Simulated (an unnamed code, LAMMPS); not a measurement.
# Glassy 85SiO2-15Na2O (mol %) (141 atoms): cheaper and dearer calculations compared, part 2 of 4

One fixed geometry of glassy 85SiO2-15Na2O (mol %) (141 atoms) is solved on a ladder of settings. A setting counts as converged where the r.m.s. difference of forces stays under 1 % of the r.m.s. force.

unnamed code; Kohn-Sham DFT, PBE, PAW (set soft_2), plane waves.

The cell: 40 Si, 14 Na and 87 O. The quench rate of 100 K/ps far exceeds what a furnace or splat quench reaches. The starting topology of bonds comes from the classical model. Only the Γ point is sampled in the main run, in a cell whose shortest periodic width is 12 Å.

So far. Step 4 (Cutoff 500 eV): Forces differ from the reference by 0.50 meV/Å r.m.s., 0.034 % of their size, well within a tolerance of 1 %; the energy by -3.1 meV/atom. Step 5 (K-mesh 2×2×2): Forces differ from the reference by 1.1 meV/Å r.m.s., 0.073 % of their size, well within a tolerance of 1 %; the energy by -0.080 meV/atom. It took 2.8 min and 10 cycles; the reference's time can't be set against it, since the two runs asked for unlike analyses.

### 6. Accuracy high

The program's preset is set to high. The cutoff stays at 420 eV, so this doesn't test the plane-wave basis.

Contents of input.yaml:

```yaml
crystal:
  lattice:
    - [12.48396, 0.0, 0.0]
    - [0.0, 12.48396, 0.0]
    - [0.0, 0.0, 12.48396]
  atoms:
    [... the 141 atom lines of step 3 ...]
kpoints:
  mp_grid: { grid: [1, 1, 1] }
hamiltonian:
  xc: pbe
scf:
  occupations: { method: fixed }
output:
  forces: true
  stress: true
  populations: true
  dos:
    method: { smearing: { sigma: 0.15 } }
    de: 0.1
    projected: { site_lists: { Na: [Na], O: [O], Si: [Si] } }
  eigenvalues: true
accuracy: high
```

On the command line:

```sh
$ dft run input.yaml --threads 4 --pin off --max-ram 15872MiB --backend cpu --events-out ev --progress --plain --runs-dir out
```

Output:

```text
[...]
Crystal: 141 atoms, lattice volume = 1945.616 Å³
Basis set: ecut = 420 eV, 38089 PW (Γ), exchange–correlation on 192×192×192 points (8 copies of the dense FFT grid, shifted against one another)
Bands: 545, of which v1, the nominal top of the filled ones, is band 404 counted from 1 (403 counted from 0)
Symmetry: 1 space group operations
[...]
k-points: 1
[...]
SCF iter   1: F=—  HF=-95743.740667 eV  |F-HF|=—  |Δ(HF+E_count)|=         —  Δρ=2.48e-3  dr2=2.44e-1  ethr=1.77e-3  ⟨swp⟩=4.0  Hψ=2109  notcnv=0  defer=137
[...]
SCF iter  11: F=—  HF=-95743.686595 eV  |F-HF|=—  |Δ(HF+E_count)|=   2.05e-8  Δρ=4.73e-7  dr2=4.59e-9  ethr=4.00e-12  ⟨swp⟩=2.0  Hψ=797  notcnv=0
SCF iter  12: F=-95743.686595 eV  HF=-95743.686595 eV  |F-HF|=2.04e-10  |Δ(HF+E_count)|=   4.16e-9  Δρ=1.99e-7  dr2=7.45e-10  ethr=1.00e-12  ⟨swp⟩=4.0  Hψ=1619  notcnv=0
SCF 1 converged in 12 iterations: F = -95743.686595 eV  dr2 = 7.45e-10
[...]
SCF converged after 12 iterations
Free energy (F): -95743.686595 eV
[...]
Internal energy: -95743.686595 eV  (E = F + TS)
E sigma→0 (E₀):  -95743.686595 eV
Fermi energy:    4.605760 eV
[...]
Σ components = -95743.686595   (vs F -95743.686595, Δ=0.00e0)
--- Forces (eV/Å), atoms counted from 1 ---
  atom   1  Si     0.92380925     3.92546271     3.17204675
  atom   2  Si    -0.20645450    -3.57711692     0.98389037
  atom   3  Si     0.49997551    -1.96352189     0.96644687
  atom   4  Si     0.12454775     0.93664982    -0.37913676
[...]
atom 141  O     -0.25747141     0.05088379    -0.46290496
  max |Σ_I F_I| component: 4.60e-5 eV/Å
--- Stress (GPa, compression-positive) ---
        5.315861       2.286687      -0.918383
        2.286686       4.637217       0.441810
       -0.918382       0.441810       5.703508
  P = ⅓ Tr σ = 5.2189 GPa (52.189 kbar)
--- Band table (eV) ---
[...]
--- Löwdin populations: 141 sites ---
  site symbol       q [e]
     0     Si      2.2149
     1     Si      2.2043
     2     Si      2.2212
[...]
140      O      6.8009
  spilling = 0.011585 (of n_electrons = 808.000000)
```

The job ended after 19 s (4 threads of AMD EPYC 9R45, shared host; peak memory 3.1 GiB).

Forces differ from the reference by 0.01 meV/Å r.m.s., 7.0e-4 % of their size, well within a tolerance of 1 %.

### 7. Own harder PAW set (930 eV)

The potentials are swapped, which tests an error that a higher cutoff doesn't remove. Both sets freeze the same number of core electrons. Besides, the cutoff goes from 420 to 930 eV.

This step: Kohn-Sham DFT, PBE, PAW (dft set), plane waves (unnamed code).

input.yaml, the sections that differ from step 6:

```yaml
hamiltonian:
  xc: pbe
  pseudopotentials: { kind: paw, source: dft }
output:
  forces: true
  stress: true
  populations: true
  dos:
    method: { smearing: { sigma: 0.1 } }
    de: 0.1
    projected: { site_lists: { Na: [Na], O: [O], Si: [Si] } }
  eigenvalues: true
# crystal, kpoints, scf: as in step 6
# accuracy: removed
```

Output:

```text
[...]
Crystal: 141 atoms, lattice volume = 1945.616 Å³
Basis set: ecut = 930 eV, 125039 PW (Γ), exchange–correlation on 288×288×288 points (8 copies of the dense FFT grid, shifted against one another)
Bands: 545, of which v1, the nominal top of the filled ones, is band 404 counted from 1 (403 counted from 0)
Symmetry: 1 space group operations
[...]
k-points: 1
[...]
SCF iter   1: F=—  HF=-95826.089639 eV  |F-HF|=—  |Δ(HF+E_count)|=         —  Δρ=1.26e-1  dr2=2.64e2  ethr=3.10e-3  ⟨swp⟩=5.0  Hψ=2075  notcnv=0  defer=139
[...]
SCF iter  12: F=—  HF=-95740.657737 eV  |F-HF|=—  |Δ(HF+E_count)|=   1.49e-6  Δρ=5.55e-6  dr2=5.21e-7  ethr=2.05e-10  ⟨swp⟩=2.0  Hψ=752  notcnv=0  defer=139
SCF iter  13: F=-95740.657738 eV  HF=-95740.657738 eV  |F-HF|=1.14e-8  |Δ(HF+E_count)|=   1.73e-7  Δρ=2.02e-6  dr2=7.51e-8  ethr=1.24e-11  ⟨swp⟩=19.0  Hψ=4565  notcnv=0
SCF 1 converged in 13 iterations: F = -95740.657738 eV  dr2 = 7.51e-8
[...]
SCF converged after 13 iterations
Free energy (F): -95740.657738 eV
[...]
Internal energy: -95740.657738 eV  (E = F + TS)
E sigma→0 (E₀):  -95740.657738 eV
Fermi energy:    4.548261 eV
[...]
Σ components = -95740.657738   (vs F -95740.657738, Δ=0.00e0)
--- Forces (eV/Å), atoms counted from 1 ---
  atom   1  Si     0.92524299     3.91989149     3.16559132
  atom   2  Si    -0.21818813    -3.56849882     0.98266724
  atom   3  Si     0.50183543    -1.96123165     0.97050567
  atom   4  Si     0.11256090     0.93908023    -0.37759146
[...]
atom 141  O     -0.25793486     0.04938577    -0.46284516
  max |Σ_I F_I| component: 4.67e-5 eV/Å
--- Stress (GPa, compression-positive) ---
        5.237275       2.285936      -0.919306
        2.285936       4.558490       0.448736
       -0.919306       0.448736       5.639289
  P = ⅓ Tr σ = 5.1450 GPa (51.450 kbar)
--- Band table (eV) ---
[...]
--- Löwdin populations: 141 sites ---
  site symbol       q [e]
     0     Si      2.1630
     1     Si      2.1522
     2     Si      2.1663
[...]
140      O      6.8287
  spilling = 0.010978 (of n_electrons = 808.000000)
```

Elapsed: 60 s, on 4 threads; peak memory 9 GiB.

Keys that differ from the reference: hamiltonian.pseudopotentials.kind = "paw" and hamiltonian.pseudopotentials.source = "dft".

Forces differ from the reference by 7.0 meV/Å r.m.s., 0.48 % of their size; the pressure by -0.074 GPa. It took 60 s and 13 cycles; the reference's time can't be set against it, since the two runs asked for unlike analyses.

### 8. Functional PBE0

PBE0 mixes in a quarter of exact exchange at all ranges.

This step: Kohn-Sham DFT, PBE0, PAW (set soft_2), plane waves (unnamed code).

input.yaml, the sections that differ from step 7:

```yaml
hamiltonian:
  xc: pbe0
output:
  forces: true
  stress: true
  populations: true
  dos:
    method: { smearing: { sigma: 0.08 } }
    de: 0.1
    projected: { site_lists: { Na: [Na], O: [O], Si: [Si] } }
  eigenvalues: true
# crystal, kpoints, scf: as in step 7
```

Output:

```text
Warning: output.stress: scf.convergence.dr2_threshold = 1e-7 eV (the SCF's general default) is looser than the 1.6e-9 eV advised for a printed stress (1e-10 eV for each atom of the cell: 141, of which 16 are counted). What an SCF threshold leaves in a stress goes as its square root, and in the free energy as the threshold itself, and one threshold admits the most on a small cell: [...]
Warning: output.stress: scf.exx.energy_threshold = 1e-6 eV is looser than the 1.6e-7 eV advised for a stress under a hybrid functional (1e-8 eV for each atom of the cell: 141, of which 16 are counted). Every SCF of the exchange loop can meet its threshold on dr2 while the loop round them stops early: [...]
[...]
davidson cushion auto → on  (no smearing: the cushion is to keep the highest requested band from converging to the state above it; pin scf.eigensolver.cushion to override)
Crystal: 141 atoms, lattice volume = 1945.616 Å³
Basis set: ecut = 420 eV, 38089 PW (Γ), exchange–correlation on 180×180×180 points (8 copies of the dense FFT grid, shifted against one another)
Bands: 545, of which v1, the nominal top of the filled ones, is band 404 counted from 1 (403 counted from 0)
Symmetry: 1 space group operations
[...]
k-points: 1
[...]
SCF iter   1: F=—  HF=-95743.728413 eV  |F-HF|=—  |Δ(HF+E_count)|=         —  Δρ=2.48e-3  dr2=2.45e-1  ethr=1.77e-3  ⟨swp⟩=10.0  Hψ=2988  notcnv=0
[...]
iter 5 solved again at ethr=1.59e-8 eV; its pass at ethr=2.59e-7 eV (dr2=1.29e-4 eV) is discarded
SCF iter   5: F=-95743.700086 eV  HF=-95743.700002 eV  |F-HF|=8.42e-5  |Δ(HF+E_count)|=   5.27e-4  Δρ=1.16e-4  dr2=1.32e-4  ethr=1.59e-8  ⟨swp⟩=5.0  Hψ=2662  notcnv=0
SCF 1 stopped early in 5 iterations: F = -95743.700086 eV  dr2 = 1.32e-4
[...]
Frozen-core exchange: fock
SCF iter   1: F=—  HF=-95774.818484 eV  |F-HF|=—  |Δ(HF+E_count)|=         —  Δρ=6.61e-3  dr2=7.10e-1  ethr=1.63e-7  ⟨swp⟩=11.0  Hψ=3541  notcnv=0
[...]
SCF iter   6: F=—  HF=-95774.870365 eV  |F-HF|=—  |Δ(HF+E_count)|=   5.50e-4  Δρ=1.50e-4  dr2=4.69e-4  ethr=1.07e-7  ⟨swp⟩=4.0  Hψ=1692  notcnv=0
SCF iter   7: F=-95774.870236 eV  HF=-95774.870247 eV  |F-HF|=1.19e-5  |Δ(HF+E_count)|=   1.18e-4  Δρ=2.85e-5  dr2=2.65e-5  ethr=4.79e-8  ⟨swp⟩=4.0  Hψ=1290  notcnv=0
SCF 2 stopped early in 7 iterations: F = -95774.870236 eV  dr2 = 2.65e-5
  Residual-converged pass: ⟨swp⟩=4.0  Hψ=1590  notcnv=0  max |occ|·‖R‖ = 5.3e-6 eV (tolerance 6.7e-6 eV)  dr2=2.65e-5  dr2_onsite=6.23e-7  max |Δocc| = 0.0e0
[...]
hybrid outer 1: dexx = +3.443e-1 eV, tail = 3.37e-4 eV
Frozen-core exchange: fock
SCF iter   1: F=—  HF=-95774.867234 eV  |F-HF|=—  |Δ(HF+E_count)|=         —  Δρ=4.24e-5  dr2=2.45e-5  ethr=2.08e-7  ⟨swp⟩=6.0  Hψ=1515  notcnv=0
[...]
SCF iter   5: F=-95774.867235 eV  HF=-95774.867235 eV  |F-HF|=7.33e-9  |Δ(HF+E_count)|=   6.35e-8  Δρ=9.35e-7  dr2=1.04e-8  ethr=1.19e-11 (applied; sched 1.80e-12)  ⟨swp⟩=12.0  Hψ=1736  notcnv=0
SCF 3 converged in 5 iterations: F = -95774.867235 eV  dr2 = 1.04e-8
[...]
hybrid outer 2: dexx = +6.391e-6 eV, tail = 8.39e-8 eV, Δε = 2.13e-3 eV (about 3.54e-5 eV left of the loop's levels), ΔF = 4.27e-3 eV/Å (tail 2.99e-4)
Frozen-core exchange: fock
SCF iter   1: F=—  HF=-95774.867235 eV  |F-HF|=—  |Δ(HF+E_count)|=         —  Δρ=1.29e-6  dr2=1.77e-8  ethr=5.19e-11  ⟨swp⟩=11.0  Hψ=1493  notcnv=0
[...]
SCF iter   2: F=-95774.867235 eV  HF=-95774.867235 eV  |F-HF|=4.95e-10  |Δ(HF+E_count)|=   3.99e-9  Δρ=3.64e-7  dr2=9.97e-10  ethr=1.42e-11 (applied; sched 2.00e-12)  ⟨swp⟩=3.0  Hψ=1204  notcnv=0
SCF 4 converged in 2 iterations: F = -95774.867235 eV  dr2 = 9.97e-10
[...]
hybrid SCF converged: 3 outer / 14 inner (+5 warm-up), last move |dexx| = 1.34e-9 eV, tail = 2.16e-9 eV
Stability not checked: this state was not tested for a lower state beside it, because the functional holds exact exchange (a hybrid, or Hartree-Fock), whose exchange loop this test does not read (fock_operator; see scf.lower_state_search)
Free energy (F): -95774.867235 eV
Frozen-core exchange: fock
[...]
Internal energy: -95774.867235 eV  (E = F + TS)
E sigma→0 (E₀):  -95774.867235 eV
Fermi energy:    3.096874 eV
[...]
Σ components = -95774.867235   (vs F -95774.867235, Δ=0.00e0)
--- Forces (eV/Å), atoms counted from 1 ---
  atom   1  Si     0.97564000     4.07569413     3.26065881
  atom   2  Si    -0.36803797    -3.63820392     0.92017182
  atom   3  Si     0.59180060    -1.99033614     1.06387592
  atom   4  Si    -0.05439539     0.96694184    -0.42972370
[...]
atom 141  O      0.00242167     0.34441490    -0.57924738
  max |Σ_I F_I| component: 2.04e-4 eV/Å
--- Stress (GPa, compression-positive) ---
        0.721049       2.305333      -0.946749
        2.305331      -0.006353       0.451473
       -0.946748       0.451474       1.345624
  P = ⅓ Tr σ = 0.6868 GPa (6.868 kbar)
--- Band table (eV) ---
[...]
--- Löwdin populations: 141 sites ---
  site symbol       q [e]
     0     Si      2.1507
     1     Si      2.1382
     2     Si      2.1587
[...]
140      O      6.8319
  spilling = 0.011714 (of n_electrons = 808.000000)
```

Elapsed: 5.1 min, on 4 threads; peak memory 8.3 GiB.

The program notes that the exchange threshold is loose for the stress and the SCF threshold is loose for the stress.

Forces differ from the reference by 173 meV/Å r.m.s., 12 % of their size; the pressure by -4.5 GPa and the gap by +2.3 eV. It took 5.1 min and 19 cycles; the reference's time can't be set against it, since the two runs asked for unlike analyses.

### 9. Functional RPBE

This functional strengthens the gradient correction of exchange, which tends to weaken binding against PBE.

This step: Kohn-Sham DFT, RPBE, PAW (set soft_2), plane waves (unnamed code).

input.yaml, as its differences from that of step 8:

```diff
@@ -10,3 +10,3 @@
 hamiltonian:
-  xc: pbe0
+  xc: rpbe
 scf:
@@ -18,3 +18,3 @@
   dos:
-    method: { smearing: { sigma: 0.08 } }
+    method: { smearing: { sigma: 0.1 } }
     de: 0.1
```

Output:

```text
[...]
Crystal: 141 atoms, lattice volume = 1945.616 Å³
Basis set: ecut = 420 eV, 38089 PW (Γ), exchange–correlation on 180×180×180 points (8 copies of the dense FFT grid, shifted against one another)
Bands: 545, of which v1, the nominal top of the filled ones, is band 404 counted from 1 (403 counted from 0)
Symmetry: 1 space group operations
[...]
k-points: 1
[...]
SCF iter   1: F=—  HF=-96056.520937 eV  |F-HF|=—  |Δ(HF+E_count)|=         —  Δρ=4.26e-3  dr2=4.92e-1  ethr=1.77e-3  ⟨swp⟩=4.0  Hψ=2109  notcnv=0  defer=138
[...]
SCF iter   9: F=—  HF=-96056.416944 eV  |F-HF|=—  |Δ(HF+E_count)|=   7.11e-7  Δρ=3.18e-6  dr2=1.83e-7  ethr=2.02e-10  ⟨swp⟩=2.0  Hψ=781  notcnv=0  defer=134
SCF iter  10: F=-96056.416944 eV  HF=-96056.416944 eV  |F-HF|=6.08e-9  |Δ(HF+E_count)|=   1.29e-7  Δρ=1.62e-6  dr2=4.44e-8  ethr=1.24e-11  ⟨swp⟩=16.0  Hψ=3604  notcnv=0
SCF 1 converged in 10 iterations: F = -96056.416944 eV  dr2 = 4.44e-8
[...]
SCF converged after 10 iterations
Free energy (F): -96056.416944 eV
[...]
Internal energy: -96056.416944 eV  (E = F + TS)
E sigma→0 (E₀):  -96056.416944 eV
Fermi energy:    4.810644 eV
[...]
Σ components = -96056.416944   (vs F -96056.416944, Δ=0.00e0)
--- Forces (eV/Å), atoms counted from 1 ---
  atom   1  Si     0.93394978     3.95824562     3.20550773
  atom   2  Si    -0.17305755    -3.61265536     0.98298268
  atom   3  Si     0.48799500    -1.99271443     0.97123497
  atom   4  Si     0.12752132     0.95876678    -0.36866433
[...]
atom 141  O     -0.37878577    -0.06439720    -0.43743232
  max |Σ_I F_I| component: 1.34e-4 eV/Å
--- Stress (GPa, compression-positive) ---
        8.275459       2.300405      -0.887120
        2.300405       7.620665       0.448692
       -0.887120       0.448693       8.658412
  P = ⅓ Tr σ = 8.1848 GPa (81.848 kbar)
--- Band table (eV) ---
[...]
--- Löwdin populations: 141 sites ---
  site symbol       q [e]
     0     Si      2.1953
     1     Si      2.1850
     2     Si      2.2023
[...]
140      O      6.8108
  spilling = 0.011530 (of n_electrons = 808.000000)
```

It took 17 s on 4 threads; peak memory 3 GiB.

Forces differ from the reference by 67 meV/Å r.m.s., 4.5 % of their size; the pressure by +3.0 GPa and the gap by +0.092 eV.

### 10. Support functions medium

With localised support functions most steps grow linearly with size, though the diagonalisation grows faster unless the density matrix is cut; this run measures error and cost at this size. Besides, the program derives a nominal cutoff of 464 eV for this run, against the reference's 420.

This step: Kohn-Sham DFT, PBE, PAW (set soft_2), localised support functions (medium) (unnamed code).

input.yaml, the sections that differ from step 9:

```yaml
hamiltonian:
  xc: pbe
scf:
  occupations: { method: fixed }
  eigensolver: { kind: { support_functions: { accuracy: medium } } }
  max_iter: 150
output:
  forces: true
  stress: true
  populations: true
  dos:
    method: { smearing: { sigma: 0.15 } }
    de: 0.1
    projected: { site_lists: { Na: [Na], O: [O], Si: [Si] } }
  eigenvalues: true
# crystal, kpoints: as in step 9
```

Output:

```text
Warning: scf.eigensolver.kind.support_functions: disabling space-group detection — the functions' gradient is summed over unrotated k-points, so no spatial operation reduces the k-mesh or symmetrises the density; time reversal is kept, so that k and −k are solved as one point where they differ and the mesh holds both, and exact exchange and, on two spinor components, a DFT+U term hold to it where the run has them: [...]
Warning: basis.ecutwfc = 464 eV, auto-derived: no grid that the accuracy of the support functions lays serves the files at the lower one that their records recommend; a deck with other species or settings can derive another value
settings of this run that can trade accuracy for cost: scf.eigensolver.kind.support_functions [...]
[...]
Crystal: 141 atoms, lattice volume = 1945.616 Å³
Basis set: ecut = 464 eV, 43867 PW (Γ), exchange–correlation on 180×180×180 points (8 copies of the dense FFT grid, shifted against one another)
Bands: 485, of which v1, the nominal top of the filled ones, is band 404 counted from 1 (403 counted from 0)
Symmetry: 1 space group operations
k-points: 1
[...]
SCF iter   1: F=—  HF=-95734.711989 eV  |F-HF|=—  |Δ(HF+E_count)|=         —  Δρ=1.10e-1  dr2=2.33e2  ethr=1.00e-1
[...]
SCF iter  13: F=—  HF=-95744.294691 eV  |F-HF|=—  |Δ(HF+E_count)|=   3.26e-3  Δρ=1.68e-5  dr2=8.75e-6  ethr=5.09e-9  κ⁻¹=2.6e-5(r=7)
SCF iter  14: F=-95744.299868 eV  HF=-95744.299868 eV  |F-HF|=9.18e-7  |Δ(HF+E_count)|=   5.18e-3  Δρ=1.03e-5  dr2=2.14e-6  ethr=1.08e-9
SCF 1 converged in 14 iterations: F = -95744.338700 eV  dr2 = 2.14e-6
[...]
output.dos: on the support functions the solved levels are converged up to 6.383 eV from the Fermi level, so that the curves end at 5.523 eV, below the run's highest bands: a larger scf.n_extra_bands or scf.max_iter (beside forces or a stress its default or more) can extend them
SCF converged after 14 iterations
[...]
Free energy (F): -95744.338700 eV
[...]
Internal energy: -95744.338700 eV  (E = F + TS)
E sigma→0 (E₀):  -95744.338700 eV
Fermi energy:    4.606264 eV
[...]
Σ components = -95744.338700   (vs F -95744.338700, Δ=0.00e0)
--- Forces (eV/Å), atoms counted from 1 ---
  atom   1  Si     0.92368673     3.92613920     3.17236738
  atom   2  Si    -0.20633716    -3.57708398     0.98385487
  atom   3  Si     0.49944430    -1.96379208     0.96646943
  atom   4  Si     0.12429117     0.93715041    -0.37976280
[...]
atom 141  O     -0.25794311     0.05162112    -0.46341511
  max |Σ_I F_I| component: 2.06e-3 eV/Å
--- Stress (GPa, compression-positive) ---
        5.318153       2.287200      -0.918423
        2.287200       4.640282       0.442310
       -0.918423       0.442310       5.706639
  P = ⅓ Tr σ = 5.2217 GPa (52.217 kbar)
--- Band table (eV) ---
[...]
--- Löwdin populations: 141 sites ---
  site symbol       q [e]
     0     Si      2.2154
     1     Si      2.2048
     2     Si      2.2218
[...]
140      O      6.8003
  spilling = 0.011617 (of n_electrons = 808.000000)
[...]
```

Run time: 1.8 min. Hardware: 4 threads; peak memory 4.5 GiB.

The program notes that the band table was not solved further than the SCF left it and it switched symmetry off.

Keys that differ from the reference: support_functions.accuracy = "medium" and scf.max_iter = 150.

Forces differ from the reference by 0.55 meV/Å r.m.s., 0.037 % of their size, well within a tolerance of 1 %; the energy by -4.6 meV/atom. It took 1.8 min and 14 cycles; the reference's time can't be set against it, since the two runs asked for unlike analyses.

[end of part 2 of 4]

[Logs are printed without paths, hosts, clocks, repeated set-up lines and the standing remarks that a program may print on its own settings, such as how far it seeks lower states.]

[Hosts, paths, dates, database ids (printed as entryN), source tags and the programs' standing remarks are cut or masked in the printed files.]
